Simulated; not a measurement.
# Corrugation of a constant-current image of Mo(310) at a greater tip height

The (310) face of molybdenum is an open surface, with close-spaced atomic rows along [001] separated by wider troughs. A scanning tunnelling microscope sees these rows as a corrugation that fades as the tip is drawn back. If the corrugation is known at one height, its decay rate tells whether the rows can still be resolved at a safer distance. The case here is a sample bias of +0.5 V, at which electrons tunnel into empty states of the metal up to 0.5 eV above the Fermi level.

## Decay of a lateral Fourier component

In the Tersoff–Hamann approximation the tip follows a surface of constant density of the states in the bias window. Outside the metal the potential is taken as flat. A state of parallel wavevector $\mathbf k$ is then a sum of evanescent waves,

$$\psi_{\mathbf k}=\sum_{\mathbf G'}c_{\mathbf k+\mathbf G'}\,e^{i(\mathbf k+\mathbf G')\cdot\mathbf r}\,e^{-q(\mathbf k+\mathbf G')z},\qquad q(\mathbf p)=\sqrt{\kappa^2+p^2}.$$

The part of the density with lateral wavevector $\mathbf G$ comes from products of two waves whose parallel wavevectors differ by $\mathbf G$. Each product decays at the sum of the two rates $q$. The mean density is assumed to come from states near the zone centre and to fall as $e^{-2\kappa z}$.

Two cases mark out the range for the modulated part:

- The sum of rates is smallest when the waves lie at $\pm\mathbf G/2$, on the zone edge. It is then $2\sqrt{\kappa^2+G^2/4}$.
- For a state at the zone centre, the wave at $\mathbf k=0$ is paired with the wave at $\mathbf G$, and the sum is $\kappa+\sqrt{\kappa^2+G^2}$.

Keeping only the shortest $\mathbf G$, which points across the rows, the density is

$$n=n_0e^{-2\kappa z}\left[1+m(z)\cos Gx\right].$$

For small $m$, a contour of constant $n$ has a trough-to-crest height $\Delta z=m/\kappa$. The corrugation therefore falls as $e^{-\beta z}$, where $\beta$ is the decay rate of the modulated part less that of the mean:

$$\beta_{edge}=2\sqrt{\kappa^2+\frac{G^2}{4}}-2\kappa,\qquad \beta_{centre}=\sqrt{\kappa^2+G^2}-\kappa.$$

For $G\ll\kappa$ these become $G^2/4\kappa$ and $G^2/2\kappa$, so the choice of states can change the decay rate by up to a factor of two.

## From the lower height to the greater

The amplitude of the modulation is not derived; it enters through the computed corrugation at the lower height.

| quantity | symbol | value | unit | origin |
| --- | --- | --- | --- | --- |
| longer side of the surface cell | $a$ | 5.224 | Å | computed [1] |
| sine of the angle between its sides | $\sin\gamma$ | 0.9535 | – | computed [1] |
| decay constant of the planar mean of the density of the window (half the slope of its logarithm) | $\kappa$ | 1.035 | 1/Å | computed [1] |
| lower tip height over the top atom | $z_1$ | 3 | Å | chosen condition |
| greater tip height | $z_2$ | 5 | Å | chosen condition |
| corrugation, highest less lowest point, at the lower height | $\Delta z_1$ | 0.4676 | Å | computed [1] |

[1] Computed: unnamed code, plane-wave DFT, LDA, built-in PAW; Tersoff-Hamann images.

The shortest reciprocal vector of the oblique surface cell is

$$G=\frac{2\pi}{a\sin\gamma}=\frac{2\pi}{5.224\ \text{Å}\times0.9535}=1.261\ \text{Å}^{-1}.$$

The two decay rates follow:

$$\beta_{edge}=2\sqrt{1.035^2+\frac{1.261^2}{4}}-2\times1.035=0.3538\ \text{Å}^{-1},$$

$$\beta_{centre}=\sqrt{1.035^2+1.261^2}-1.035=0.5964\ \text{Å}^{-1}.$$

The tip is withdrawn from 3 Å to 5 Å, so that

$$\Delta z_2^{edge}=\Delta z_1e^{-\beta_{edge}(z_2-z_1)}=0.4676\ \text{Å}\times e^{-0.3538\times2}=0.230\ \text{Å},$$

$$\Delta z_2^{centre}=\Delta z_1e^{-\beta_{centre}(z_2-z_1)}=0.4676\ \text{Å}\times e^{-0.5964\times2}=0.142\ \text{Å}.$$

## What sets the error

The modulation at the lower height is not small. At fixed height the density over the crest exceeds that over the trough by the factor

$$M_1=e^{2\kappa\Delta z_1}=e^{2\times1.035\times0.4676}=2.63.$$

For the cosine form the contour obeys $m=\tanh(\kappa\Delta z)$ if the change of $m$ between trough and crest is neglected. The linear relation thus overstates $m$ by a relative amount of about $(\kappa\Delta z)^2/3$. This is some 8% at the lower height and much less at the greater one, so both worked corrugations are too large by roughly 6 or 7%.

A second error has the same sign. The tip height is counted over the top atom, at the crest, whereas the decay applies to the middle of the contour. As the corrugation shrinks, the middle moves out by more than 2 Å, the excess being half the corrugation lost. This lowers the zone-edge value by about 4% and the zone-centre value by about 10%.

Part of the corrugation at 3 Å must also come from shorter periods, including that of the atoms along the rows. These components die faster than the one retained. Their share is not used here; a further loss of about a tenth is a conjecture.

Other errors can raise the result. If states away from the zone centre carry much of the mean density, the mean decays more nearly like the modulation, and more corrugation survives than the zone-edge formula gives. States only a little off the centre likewise move the zone-centre value upward. The value of $\kappa$ matters less: raising it by 0.1 Å⁻¹ in these formulas would raise either corrugation by only 6 or 7%.

## Committed values

The worked values are kept, with wider error bars on the low side because the identified corrections mostly point that way:

- **Zone-edge limit:** $\Delta z_2=0.230$ Å, with an error of $+0.03$ and $-0.05$ Å.
- **Zone-centre limit:** $\Delta z_2=0.142$ Å, with an error of $+0.02$ and $-0.04$ Å.

These bars cover the errors within each limit, not the choice between them. A metal has states across the zone, and over a withdrawal of only 2 Å neither kind is filtered out, so the corrugation of the full image is expected between the two values. Drawing the tip back from 3 Å to 5 Å should therefore leave between about 30% and 49% of the original corrugation.

## Both error bars missed

| quantity | this estimate | held against | unit | estimate less reference |
| --- | --- | --- | --- | --- |
| corrugation at the greater height, zone-edge limit | 0.230 | 0.167 (a) | Å | +0.0630 (+38 %) |
| corrugation at the greater height, zone-centre limit | 0.142 | 0.167 (a) | Å | −0.0250 (−15.0 %) |

(a) Full calculation, as in [1].

Neither bar held. The full calculation lies below the zone-edge bar, which ended at 0.18 Å, and just above the zone-centre bar, which ended near 0.16 Å. It does fall between the two worked values, as expected, but they differ by a factor of about 1.6, so that is a weak success. The bars left out the choice of states, the largest uncertainty for a real image, and no single value was committed for it.

The two corrections worked out for the low side were also wrongly divided. Each height $h$ names a set point, the mean density at that height. Measured from $h$, the crest (upper sign) and the trough (lower sign) lie at the heights $s$ that obey

$$2\kappa s=\ln\left[1\pm m(h)\,e^{-\beta s}\right].$$

The middle of the contour therefore lies below the set point, and more so where the modulation is strong. On withdrawal it moves out by more than 2 Å, but the excess is clearly less than half the corrugation lost. The longer path thus costs less than the 4% and 10% given for it. The linear relation costs more than 6 or 7%, because $m$ changes noticeably between trough and crest. The sums of the two corrections are nevertheless close to what this equation gives: about 7 + 4 = 11% in the zone-edge limit and 7 + 10 = 17% in the zone-centre limit.

The zone-edge value is too high partly because the linear relation was used for a strong modulation and the path was taken as exactly 2 Å, which together account for about 11%. The whole excess is 0.0630 / 0.230 = 0.27 of the worked value, so about a sixth of that value remains to be explained. States nearer the zone centre would lower it, as would shorter periods that add to the corrugation at 3 Å and die faster. In the full calculation the ripple along the rows, near their crests, is only about 0.03 Å at the lower height and almost gone at the greater one, so it adds little to the crest height.

For the zone-centre value all these corrections have the wrong sign. It already falls short by 0.0250 / 0.142 = 0.18 of itself, and solving for the contour in full roughly doubles that gap; shorter periods would widen it again. Within the model, states away from the centre would raise the value, because their modulation decays more slowly. Their share was not worked out, so this is a possible cause and not an established one.

The starting corrugation and $\kappa$ come from the same calculation as the reference, so only the fall with height was tested. The surface cell was an input to that calculation, not a result of it, although the table lists its dimensions as computed. The calculation also gave a warning that its exchange-correlation potential is rough where the density is thin, as it is at the heights of the tip. How far this affects the reference at the greater height is not known here. Both sides also leave out the tip's own barrier and the field in the gap, and assume an s-like tip.

## Use at the microscope

In the computed image about 36% of the corrugation is left at 5 Å. To choose a set point, this is compared with the vertical noise. If the noise is a few hundredths of an ångström, even the zone-centre value says that the rows stay visible, and an error of 40% does no harm. With noise near 0.15 Å the two limits would give opposite answers.

Finding the tip height from a measured corrugation is less forgiving. Applied to the computed image, the zone-edge formula would put the tip about 0.9 Å too far out and the zone-centre formula about 0.3 Å too close. If the height is needed to 0.1 Å, the corrugation must be known to about 5%, which neither limit provides.

Wall times in the study that this comes from, which may hold more runs than are used here (LDA, Mo, 10 atoms, cutoff 420 eV), all on 4 threads of Arm Neoverse V1, shared host:

| run | k-mesh | wall time |
| --- | --- | --- |
| relaxation of atoms | 9×6×1 | 3.6 min |
| SCF and DOS | 20×12×1 | 6.2 min |
